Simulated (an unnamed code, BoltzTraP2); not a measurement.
# Band extrema and thermoelectric coefficients of HfC (invented, zincblende type), part 2 of 3

Aim: where do the bands of HfC (invented, zincblende type) have their extrema, how heavy are electrons and holes, and what Seebeck coefficient follows?

unnamed code; DFT PBE, scalar-relativistic, plane waves, PAW.

So far, gap on the ground-state mesh (eV): step 2 (a first look on a coarse mesh) 0.692; step 3 (relaxing cell and atoms) 0.352; step 4 (relaxing cell and atoms, k-mesh 12×12×12, smearing width 0.02 eV) 0.289. The relaxed cell has a = 5.044 Å (conventional setting).

## 5. Tight relaxation

The runs that follow take small differences, which need a base closer to rest than an ordinary relaxation gives.

File input.yaml:

```yaml
crystal:
  lattice:
    - [0.0, 2.522177984, 2.522177984]
    - [2.522177984, 0.0, 2.522177984]
    - [2.522177984, 2.522177984, 0.0]
  atoms:
    - { symbol: Hf, position: [0.0, 0.0, 0.0] }
    - { symbol: C, position: [0.75, 0.75, 0.75] }
kpoints:
  mp_grid: { grid: [12, 12, 12] }
hamiltonian:
  xc: pbe
scf:
  occupations: { method: fixed }
output:
  forces: true
  stress: true
  eigenvalues: true
  write_density: true
  write_potential: true
  elf: true
  volumetric_format: npy
relax:
  adjacent_minimum: "off"
  f_tol: 0.001
  max_steps: 60
  cell: { stress_tol: 0.01 }
```

Command:

```sh
$ dft run input.yaml --threads 2 --pin off --max-ram 5120MiB --backend cpu --events-out ev --progress --plain --runs-dir out
```

Numbers of over 12 decimals in the logs are rounded to 6 here.

Output:

```text
[...]
Crystal: 2 atoms, lattice volume = 32.089 Å³
Basis set: ecut = 420 eV, 609 PW (Γ), exchange–correlation on 48×48×48 points (8 copies of the dense FFT grid, shifted against one another)
Bands: 19, of which v1, the nominal top of the filled ones, is band 15 counted from 1 (14 counted from 0)
Symmetry: 24 space group operations
[...]
k-points: 72 of 1728 (time reversal used)
[...]
SCF iter   1: F=—  HF=-15972.888774 eV  |F-HF|=—  |Δ(HF+E_count)|=         —  Δρ=1.25e-2  dr2=8.21e-2  ethr=1.77e-3  ⟨swp⟩=3.9  Hψ=4766  notcnv=0  defer=113
[...]
SCF iter   7: F=-15972.870821 eV  HF=-15972.870821 eV  |F-HF|=2.14e-8  |Δ(HF+E_count)|=   2.05e-7  Δρ=1.09e-5  dr2=2.73e-8  ethr=3.33e-10  ⟨swp⟩=8.6  Hψ=10822  notcnv=0
SCF 1 converged in 7 iterations: F = -15972.870821 eV  dr2 = 2.73e-8
[...]
relax step   1: F+E_penalty+E_count = -15972.87082084 eV  Δ(F+E_penalty+E_count) = +0.000e0 eV  max|allowed force component| = 4.626e-16 eV/Å  Δτ_max = 0.0000 Å  P = -0.011 GPa  Ω = 32.089 Å³  (7 SCF iters, dr2 threshold 1.00e-7 eV, accepted)
Crystal: 2 atoms, lattice volume = 32.086 Å³
[...]
SCF iter   5: F=-15972.870825 eV  HF=-15972.870825 eV  |F-HF|=2.00e-11  |Δ(HF+E_count)|=  1.69e-10  Δρ=4.16e-7  dr2=2.74e-11  ethr=1.00e-12  ⟨swp⟩=6.2  Hψ=6986  notcnv=0
SCF 2 converged in 5 iterations: F = -15972.870825 eV  dr2 = 2.74e-11
relax step   2: F+E_penalty+E_count = -15972.87082503 eV  Δ(F+E_penalty+E_count) = -4.192e-6 eV  max|allowed force component| = 4.071e-16 eV/Å  Δτ_max = 0.0000 Å  P = +0.004 GPa  Ω = 32.086 Å³  energy of the carried Pulay correction = +4.105e-6 eV  (5 SCF iters, dr2 threshold 2.94e-10 eV, accepted)
[...]
SCF iter   1: F=—  HF=-15972.870823 eV  |F-HF|=—  |Δ(HF+E_count)|=         —  Δρ=8.45e-7  dr2=2.77e-10  ethr=3.89e-8  ⟨swp⟩=3.2  Hψ=8780  notcnv=0  defer=130
eigensolver tolerance schedule: the retry pair's looser diagonalisation over-reported the residual by 42118.18 of it (diagonalisation noise at 1.12 of the residual, at the tolerance the schedule requests for it); recorded, not acted on — ethr = c·dr2/N_el stays at c = 1.0e-1
SCF iter   2: F=—  HF=-15972.870825 eV  |F-HF|=—  |Δ(HF+E_count)|=   1.86e-6  Δρ=1.23e-6  dr2=7.68e-10  ethr=9.24e-13 (applied; sched 1.00e-12)  ⟨swp⟩=3.3  Hψ=3554  notcnv=0  defer=93
[...]
SCF iter   7: F=-15972.870825 eV  HF=-15972.870825 eV  |F-HF|=5.46e-12  |Δ(HF+E_count)|=  5.46e-12  Δρ=3.74e-8  dr2=6.19e-13  ethr=1.00e-12  ⟨swp⟩=6.1  Hψ=6830  notcnv=0
SCF 3 converged in 7 iterations: F = -15972.870825 eV  dr2 = 6.19e-13
relax step   3: F+E_penalty+E_count = -15972.87082503 eV  Δ(F+E_penalty+E_count) = -9.095e-12 eV  max|allowed force component| = 4.533e-16 eV/Å  Δτ_max = 0.0000 Å  P = +0.003 GPa  Ω = 32.086 Å³  stress off target by 3.33e-3 GPa  SCF on the basis re-selected at this cell (its energy is not comparable with the rows above)  (7 SCF iters)
[...]
SCF converged after 7 iterations
Free energy (F): -15972.870825 eV
[...]
Internal energy: -15972.870825 eV  (E = F + TS)
E sigma→0 (E₀):  -15972.870825 eV
Fermi energy:    14.743831 eV
[...]
--- Stress (GPa, compression-positive) ---
        0.003328      -0.000000      -0.000000
       -0.000000       0.003328      -0.000000
       -0.000000       0.000000       0.003328
  P = ⅓ Tr σ = 0.0033 GPa (0.033 kbar)
--- Band table (eV; the first three rows and the last of 72) ---
  k-point 0: bands = [... 11 lower, 4.4515, 12.4885, 12.4885, 12.4885, 18.0384, 18.3367, 18.3367, 23.8624]
  k-point 1: bands = [... 11 lower, 4.5282, 12.3211, 12.5466, 12.5466, 18.2396, 18.2396, 18.3809, 23.6548]
  k-point 2: bands = [... 11 lower, 4.7597, 11.9701, 12.6965, 12.6965, 18.0664, 18.0664, 19.1771, 23.2381]
  k-point 71: bands = [... 11 lower, 6.4166, 11.9312, 12.7793, 14.7438, 15.0329, 18.2685, 19.8086, 21.1390]
--- Relaxed structure (2 steps of the walk, 2 accepted, 1 SCFs on fresh bases) ---
[...]
cell:  # Å, volume = 32.0861 Å³
    - [0, 2.522100, 2.522100]
    - [2.522100, 0, 2.522100]
    - [2.522100, 2.522100, 0]
  atoms:
    - { symbol: Hf, position: [0, 0, 0] }
    - { symbol: C, position: [0.75, 0.75, 0.75] }
```

Wall time 8.5 s (2 threads of Intel Xeon Platinum 8488C (Sapphire Rapids), shared host); peak memory 0.42 GiB; 17 s of CPU time.

Little changed from the start: no atom moved by 0.005 Å and no cell edge by 0.1 %.

This step gave:

```yaml
pressure: 0.003328 GPa
gap_on_the_ground_state_mesh: 0.2891 eV
direct_gap_on_the_ground_state_mesh: 0.2891 eV
```

Electrostatic potential energy in the ac plane of a cell with a along [110], b along [-110] and c along [001] of the cube at fractional y = 0.000, with atoms of Hf and C within 0.2 Å of it. With pseudopotentials it is smooth inside the atoms' cores, unlike the true potential.

Ten even steps from '_' (-32 eV) to '@' (19 eV), each cell a mean:
```
....==##@@@@%%**::......==##@@@@%%**::..
..--**%%@@@@%%##==::..--**%%@@@@%%##==::
**##%%@@@@@@@@%%##****##%%@@@@@@@@%%##**
%%%%@@@@@@@@@@@@@@%%%%%%@@@@@@@@@@@@@@%%
@@@@@@@@@@@@@@@@@@@@@@@@@@@@@@@@@@@@@@@@
@@@@@@@@@@@@@@@@@@@@@@@@@@@@@@@@@@@@@@@@
@@@@@@@@@@@@@@@@@@@@@@@@@@@@@@@@@@@@@@@@
@@@@@@@@@@@@@@@@@@@@@@@@@@@@@@@@@@@@@@@@
@@@@@@%%**++##@@@@@@@@@@@@%%**++##@@@@@@
@@@@@@**..__--%%@@@@@@@@@@**..__--%%@@@@
##%%%%++____::##%%%%##%%%%++____::##%%%%
--++####--..++##**==--++####--..++##**==
..::++%%%%%%%%##--....::++%%%%%%%%##--..
::..--##@@@@%%**....::..--##@@@@%%**....
```
Columns run along a (7.1 Å; values clipped at the 3rd and 97th percentile), rows up along c (5.0 Å), edges of the conventional cell, whose origin can differ from the input's. Atoms in or near the plane, at fractional coordinates: Hf at (0.50, 0.00), Hf at (0.00, 0.00), C at (0.75, 0.25), C at (0.25, 0.25).

Valence density in the ac plane of a cell with a along [110], b along [-110] and c along [001] of the cube at fractional y = 0.000, with atoms of Hf and C within 0.2 Å of it. It is the smooth field of the valence electrons, not physical close to the nuclei.

Ten steps, logarithmic in the rise over the least value, from '_' (0 e/Å³) to '@' (30 e/Å³), each cell a mean:
```
@@##==..______::**%%@@##==..______::**%%
**++::________..==****++::________..==**
::..____________..::::..____________..::
________________________________________
________________________________________
________________________________________
________________________________________
______........____________........______
____..::::--::..________..::::--::..____
____..::------::..______..::------::..__
....::--====--::........::--====--::....
==--::::------::::====--::::------::::==
%%**--::::::::::++##%%**--::::::::::++##
@@%%==........--**@@@@%%==........--**@@
```
Columns run along a (7.1 Å), rows up along c (5.0 Å), edges of the conventional cell, whose origin can differ from the input's. Atoms in or near the plane, at fractional coordinates: Hf at (0.50, 0.00), Hf at (0.00, 0.00), C at (0.75, 0.25), C at (0.25, 0.25).

ELF in the ac plane of a cell with a along [110], b along [-110] and c along [001] of the cube at fractional y = 0.000, with atoms of Hf and C within 0.2 Å of it. It is the smooth field of the valence electrons, not physical close to the nuclei.

Values, 8 rows by 16 columns, each cell a mean:
```
0.80 0.68 0.21 0.17 0.24 0.13 0.51 0.79 0.80 0.68 0.21 0.17 0.24 0.13 0.51 0.79
0.24 0.17 0.09 0.10 0.11 0.08 0.13 0.22 0.24 0.17 0.09 0.10 0.11 0.08 0.13 0.22
0.09 0.10 0.12 0.13 0.13 0.12 0.11 0.10 0.09 0.10 0.12 0.13 0.13 0.12 0.11 0.10
0.07 0.11 0.23 0.36 0.38 0.29 0.15 0.08 0.07 0.11 0.23 0.36 0.38 0.29 0.15 0.08
0.10 0.34 0.64 0.76 0.77 0.70 0.46 0.16 0.10 0.34 0.64 0.76 0.77 0.70 0.46 0.16
0.12 0.47 0.77 0.53 0.39 0.75 0.64 0.20 0.12 0.47 0.77 0.53 0.39 0.75 0.64 0.20
0.40 0.33 0.62 0.64 0.55 0.71 0.40 0.36 0.40 0.33 0.62 0.64 0.55 0.71 0.40 0.36
0.81 0.67 0.31 0.59 0.68 0.36 0.50 0.80 0.81 0.67 0.31 0.59 0.68 0.36 0.50 0.80
```
Columns run along a (7.1 Å), rows up along c (5.0 Å), edges of the conventional cell, whose origin can differ from the input's. Atoms in or near the plane, at fractional coordinates: Hf at (0.50, 0.00), Hf at (0.00, 0.00), C at (0.75, 0.25), C at (0.25, 0.25).

## 6. Band mesh and path

Transport needs the bands over the whole zone. They are solved at fixed density on 22×22×22 points, with empty bands.

File input.yaml:

```yaml
crystal:
  lattice:
    - [0.0, 2.5220998264, 2.5220998264]
    - [2.5220998264, 0.0, 2.5220998264]
    - [2.5220998264, 2.5220998264, 0.0]
  atoms:
    - { symbol: Hf, position: [0.0, 0.0, 0.0] }
    - { symbol: C, position: [0.75, 0.75, 0.75] }
kpoints:
  mp_grid: { grid: [12, 12, 12] }
  band_path:
    path:
      - [[0.0, 0.0, 0.0], [-0.5, -0.5, 0.0], [-0.375, -0.375, 0.25]]
      - [[-0.375, 0.0, 0.375], [0.0, 0.0, 0.0], [0.0, 0.0, 0.5], [-0.5, -0.25, 0.25], [-0.5, -0.5, 0.0]]
    npoints: 8
hamiltonian:
  xc: pbe
scf:
  occupations: { method: gaussian, width: 0.01 }
  n_extra_bands: 8
output:
  eigenvalues: true
  boltztrap: { nscf_kmesh: [22, 22, 22] }
checkpoint:
  read: start.run
  write: ck
  compress: false
  write_wavefunctions: false
  write_every: 100000
```

Output:

```text
Warning: checkpoint.read: basis.xc_grid differs: saved 2, current 1 (points along each axis for each point of the dense box; where the key is left out runs that use forces, runs that use the stress, dielectric runs by a finite field, finite-displacement phonons, runs of phonons.displacement_patterns under a GGA or a meta-GGA, phonons by method: dfpt, dielectric runs by the response, runs on support functions, runs on [...]
[...]
Crystal: 2 atoms, lattice volume = 32.086 Å³
Basis set: ecut = 420 eV, 609 PW (Γ)
Bands: 23, of which v1, the nominal top of the filled ones, is band 15 counted from 1 (14 counted from 0)
Symmetry: 24 space group operations
[...]
k-points: 72 of 1728 (time reversal used)
[...]
SCF iter   6: F=-15972.870827 eV  HF=-15972.870827 eV  |F-HF|=1.82e-12  |Δ(HF+E_count)|=  5.46e-12  Δρ=4.66e-9  dr2=4.13e-15  ethr=1.00e-12  ⟨swp⟩=1.0  Hψ=3600  notcnv=0
SCF 1 converged in 6 iterations: F = -15972.870827 eV  dr2 = 4.13e-15
[...]
NSCF: frozen V_eff on 50 k-points
[...]
SCF converged after 6 iterations
Free energy (F): -15972.870827 eV
[...]
Internal energy: -15972.870827 eV  (E = F + TS)
E sigma→0 (E₀):  -15972.870827 eV
Fermi energy:    14.888383 eV
[...]
--- Band table (eV; the first three rows and the last of 72) ---
  k-point 0: bands = [... 11 lower, 4.4515, 12.4885, 12.4885, 12.4885, 18.0384, 18.3367, 18.3367, 23.8624, ... 4 higher]
  k-point 1: bands = [... 11 lower, 4.5282, 12.3211, 12.5466, 12.5466, 18.2396, 18.2396, 18.3809, 23.6548, ... 4 higher]
  k-point 2: bands = [... 11 lower, 4.7597, 11.9701, 12.6965, 12.6965, 18.0664, 18.0664, 19.1771, 23.2381, ... 4 higher]
  k-point 71: bands = [... 11 lower, 6.4166, 11.9312, 12.7793, 14.7438, 15.0329, 18.2685, 19.8086, 21.1390, ... 4 higher]
```

Elapsed: 6.2 s, on 2 threads; peak memory 0.43 GiB.

Electronic bands along the path, in eV, zero at the Fermi level of the run; v1 is the highest filled band, c1 the lowest empty one:

```csv
point,v3,v2,v1,c1,c2,c3
Γ,-2.40,-2.40,-2.40,3.15,3.45,3.45
halfway,-3.73,-1.55,-1.55,1.29,4.18,6.05
X,-4.25,-0.21,-0.21,0.34,4.25,5.09
halfway,-4.03,-0.46,-0.35,0.29,4.02,4.61
U,-3.48,-1.27,-0.70,0.52,3.89,4.29
jump to K,-3.48,-1.27,-0.70,0.52,3.89,4.29
halfway,-3.30,-2.03,-1.81,2.49,3.79,4.92
Γ,-2.40,-2.40,-2.40,3.15,3.45,3.45
halfway,-3.21,-2.02,-2.02,3.15,3.15,4.94
L,-3.12,-1.81,-1.81,3.76,4.19,4.19
halfway,-2.86,-2.33,-1.17,1.84,3.70,4.38
W,-2.96,-2.11,-0.14,0.14,3.38,4.92
halfway,-3.82,-0.95,-0.18,0.24,3.65,4.90
X,-4.25,-0.21,-0.21,0.34,4.25,5.09
```

The electronic bands as a text plot (rows in eV, shown from -4.2 to 3.4 only):

```
    3.2 |++                +         ++++++++++     +     +
    2.9 |                   ++     ++
    2.6 |  ++                 +++++                  +
    2.3 |                   ++
    2.0 |    +                                        +
    1.6 |
    1.3 |     ++           +                           +
    1.0 |
    0.7 |       ++                                      +
    0.4 |         +++++++++                              +   ++++
    0.0 |                                                 +++
   -0.3 |          *****                                 ********
   -0.6 |         *    ****                             *     *
   -0.9 |                * *                           *     *
   -1.2 |       **        * **                        *
   -1.5 |     **              **                    **      *
   -1.9 |    *                  *           *********      *
   -2.2 |  **              *  *******    ***         ** ***
   -2.5 |**                 **       ****              *
   -2.8 |  **               **     **    **          ******
   -3.1 |                  *  ** **        **  ******      *
   -3.5 |    *            *     *            **             *
   -3.8 |     **        **                                   *
   -4.1 |       ********                                      ***
         Γ           X  U|K            Γ         L        W     X
```

The path shows a direct gap of 0.29 eV (valence top at W, conduction bottom at W).

## 7. Locating the extrema

An extremum need not lie on a mesh point. Small steps around each candidate give slope and curvature, and a Newton step moves towards the true extremum.

input.yaml, the sections that differ from step 6:

```yaml
kpoints:
  mp_grid: { grid: [12, 12, 12] }
output:
  eigenvalues: true
  eigenstates:
    kpoints:
      - [0.227272727, -0.5, -0.272727273]
      - [0.227272727, -0.480317604, -0.253044877]
      - [0.246955123, -0.5, -0.253044877]
      - [0.246955123, -0.480317604, -0.272727273]
      - [0.241190283, -0.486082445, -0.244892162]
      - [0.213355172, -0.486082445, -0.272727273]
      - [0.241190283, -0.472164889, -0.258809717]
      - [0.213355172, -0.5, -0.258809717]
      [... 30 more points cut here ...]
# crystal, hamiltonian, scf, checkpoint: as in step 6
```

Output:

```text
[...]
Crystal: 2 atoms, lattice volume = 32.086 Å³
Basis set: ecut = 420 eV, 609 PW (Γ)
Bands: 23, of which v1, the nominal top of the filled ones, is band 15 counted from 1 (14 counted from 0)
Symmetry: 24 space group operations
[...]
k-points: 72 of 1728 (time reversal used)
[...]
SCF iter   6: F=-15972.870827 eV  HF=-15972.870827 eV  |F-HF|=1.82e-12  |Δ(HF+E_count)|=  5.46e-12  Δρ=4.66e-9  dr2=4.13e-15  ethr=1.00e-12  ⟨swp⟩=1.0  Hψ=3600  notcnv=0
SCF 1 converged in 6 iterations: F = -15972.870827 eV  dr2 = 4.13e-15
[...]
SCF converged after 6 iterations
Free energy (F): -15972.870827 eV
[...]
Internal energy: -15972.870827 eV  (E = F + TS)
E sigma→0 (E₀):  -15972.870827 eV
Fermi energy:    14.888383 eV
[...]
--- Band table (eV; the first three rows and the last of 72) ---
  k-point 0: bands = [... 11 lower, 4.4515, 12.4885, 12.4885, 12.4885, 18.0384, 18.3367, 18.3367, 23.8624, ... 4 higher]
  k-point 1: bands = [... 11 lower, 4.5282, 12.3211, 12.5466, 12.5466, 18.2396, 18.2396, 18.3809, 23.6548, ... 4 higher]
  k-point 2: bands = [... 11 lower, 4.7597, 11.9701, 12.6965, 12.6965, 18.0664, 18.0664, 19.1771, 23.2381, ... 4 higher]
  k-point 71: bands = [... 11 lower, 6.4166, 11.9312, 12.7793, 14.7438, 15.0329, 18.2685, 19.8086, 21.1390, ... 4 higher]
```

Run time: 2.1 s. Hardware: 2 threads; peak memory 0.41 GiB.

## 8. Locating the extrema

input.yaml, the sections that differ from step 7:

```yaml
output:
  eigenvalues: true
  eigenstates:
    kpoints:
      - [0.250702651, -0.5, -0.249297349]
      - [0.250702651, -0.493439201, -0.242736551]
      - [0.257263449, -0.5, -0.242736551]
      - [0.257263449, -0.493439201, -0.249297349]
      - [0.255341836, -0.495360815, -0.240018979]
      - [0.246063466, -0.495360815, -0.249297349]
      - [0.255341836, -0.49072163, -0.244658164]
      - [0.246063466, -0.5, -0.244658164]
      [... 30 more points cut here ...]
# crystal, kpoints, hamiltonian, scf, checkpoint: as in step 7
```

Output:

```text
[...]
Crystal: 2 atoms, lattice volume = 32.086 Å³
Basis set: ecut = 420 eV, 609 PW (Γ)
Bands: 23, of which v1, the nominal top of the filled ones, is band 15 counted from 1 (14 counted from 0)
Symmetry: 24 space group operations
[...]
k-points: 72 of 1728 (time reversal used)
[...]
--- Band table (eV; the first three rows and the last of 72) ---
  k-point 0: bands = [... 11 lower, 4.4515, 12.4885, 12.4885, 12.4885, 18.0384, 18.3367, 18.3367, 23.8624, ... 4 higher]
  k-point 1: bands = [... 11 lower, 4.5282, 12.3211, 12.5466, 12.5466, 18.2396, 18.2396, 18.3809, 23.6548, ... 4 higher]
  k-point 2: bands = [... 11 lower, 4.7597, 11.9701, 12.6965, 12.6965, 18.0664, 18.0664, 19.1771, 23.2381, ... 4 higher]
  k-point 71: bands = [... 11 lower, 6.4166, 11.9312, 12.7793, 14.7438, 15.0329, 18.2685, 19.8086, 21.1390, ... 4 higher]
[key lines of the parts left out:]
SCF converged after 6 iterations
Free energy (F): -15972.870827 eV
Fermi energy:    14.888383 eV
```

Run time: 2.2 s. Hardware: 2 threads; peak memory 0.4 GiB.

## 9. Effective masses

The curvature is taken from levels at small steps around each extremum, in 13 directions and at two step lengths.

input.yaml, the sections that differ from step 8:

```yaml
output:
  eigenvalues: true
  eigenstates:
    kpoints:
      - [0.250006029, -0.5, -0.249993971]
      - [0.250006029, -0.496788763, -0.246782734]
      - [0.253217266, -0.5, -0.246782734]
      - [0.253217266, -0.496788763, -0.249993971]
      - [0.252276716, -0.497729312, -0.245452596]
      - [0.247735341, -0.497729312, -0.249993971]
      - [0.252276716, -0.495458625, -0.247723284]
      - [0.247735341, -0.5, -0.247723284]
      [... 98 more points cut here ...]
# crystal, kpoints, hamiltonian, scf, checkpoint: as in step 8
```

Output:

```text
[...]
Crystal: 2 atoms, lattice volume = 32.086 Å³
Basis set: ecut = 420 eV, 609 PW (Γ)
Bands: 23, of which v1, the nominal top of the filled ones, is band 15 counted from 1 (14 counted from 0)
Symmetry: 24 space group operations
[...]
k-points: 72 of 1728 (time reversal used)
[...]
SCF iter   6: F=-15972.870827 eV  HF=-15972.870827 eV  |F-HF|=1.82e-12  |Δ(HF+E_count)|=  5.46e-12  Δρ=4.66e-9  dr2=4.13e-15  ethr=1.00e-12  ⟨swp⟩=1.0  Hψ=3600  notcnv=0
SCF 1 converged in 6 iterations: F = -15972.870827 eV  dr2 = 4.13e-15
[...]
SCF converged after 6 iterations
Free energy (F): -15972.870827 eV
[...]
Internal energy: -15972.870827 eV  (E = F + TS)
E sigma→0 (E₀):  -15972.870827 eV
Fermi energy:    14.888383 eV
[...]
--- Band table (eV; the first three rows and the last of 72) ---
  k-point 0: bands = [... 11 lower, 4.4515, 12.4885, 12.4885, 12.4885, 18.0384, 18.3367, 18.3367, 23.8624, ... 4 higher]
  k-point 1: bands = [... 11 lower, 4.5282, 12.3211, 12.5466, 12.5466, 18.2396, 18.2396, 18.3809, 23.6548, ... 4 higher]
  k-point 2: bands = [... 11 lower, 4.7597, 11.9701, 12.6965, 12.6965, 18.0664, 18.0664, 19.1771, 23.2381, ... 4 higher]
  k-point 71: bands = [... 11 lower, 6.4166, 11.9312, 12.7793, 14.7438, 15.0329, 18.2685, 19.8086, 21.1390, ... 4 higher]
```

Wall time 3.1 s (2 threads); peak memory 0.41 GiB; 6 s of CPU time.

This step gave:

```
gap                             : 0.2891 eV
least direct gap at the extrema : 0.2891 eV
```

Principal masses from central differences at 0.008 and 0.03 1/Å; none where several bands meet, where no mass tensor could be fitted or where the gap at the point is too small for a parabola. Band extrema:

```csv
band,point,k1,k2,k3,valleys in the zone,degeneracy,E - E_VBM (eV),direct gap there (eV),m1 (m_e),m2 (m_e),m3 (m_e),DOS mass of one valley (m_e),conductivity mass (m_e),non-parabolicity (1/eV)
conduction,W,0.25,-0.5,-0.25,6,1,0.2891,0.2891,0.337,0.337,3.32,0.723,0.482,-
valence,W,0.25,-0.5,-0.25,6,1,0,0.2891,0.524,0.525,5.79,1.17,0.753,-
```

Cartesian directions of the cell. Directional masses, by row:

```csv
band,point,branch from the edge,offset from the edge (eV),m along 100 (m_e),m along 010 (m_e),m along 001 (m_e),m along 110 (m_e),m along 101 (m_e),m along 011 (m_e),m along 111 (m_e)
conduction,W,1,0,0.338,3.33,0.337,0.612,0.338,0.612,0.482
valence,W,1,0,0.526,6.25,0.527,0.961,0.526,0.962,0.747
```

The band alignment (eV, zero at the valence-band maximum):

```csv
,energy (eV)
conduction W,0.29
valence W,0.00
```

The refined gap is 0.289 eV, within a few meV of the value on the ground-state mesh. Spin–orbit coupling is left out, and with these heavy atoms it can move the edges and change the masses.

[end of part 2 of 3]

[Launcher and loader lines and one remark on files are left out of these logs.]

[Logs are printed without paths, hosts, clocks, repeated set-up lines and the standing remarks that a program may print on its own settings, such as how far it seeks lower states.]

[Hosts, paths, dates, database ids (printed as entryN), source tags and the programs' standing remarks are cut or masked in the printed files.]
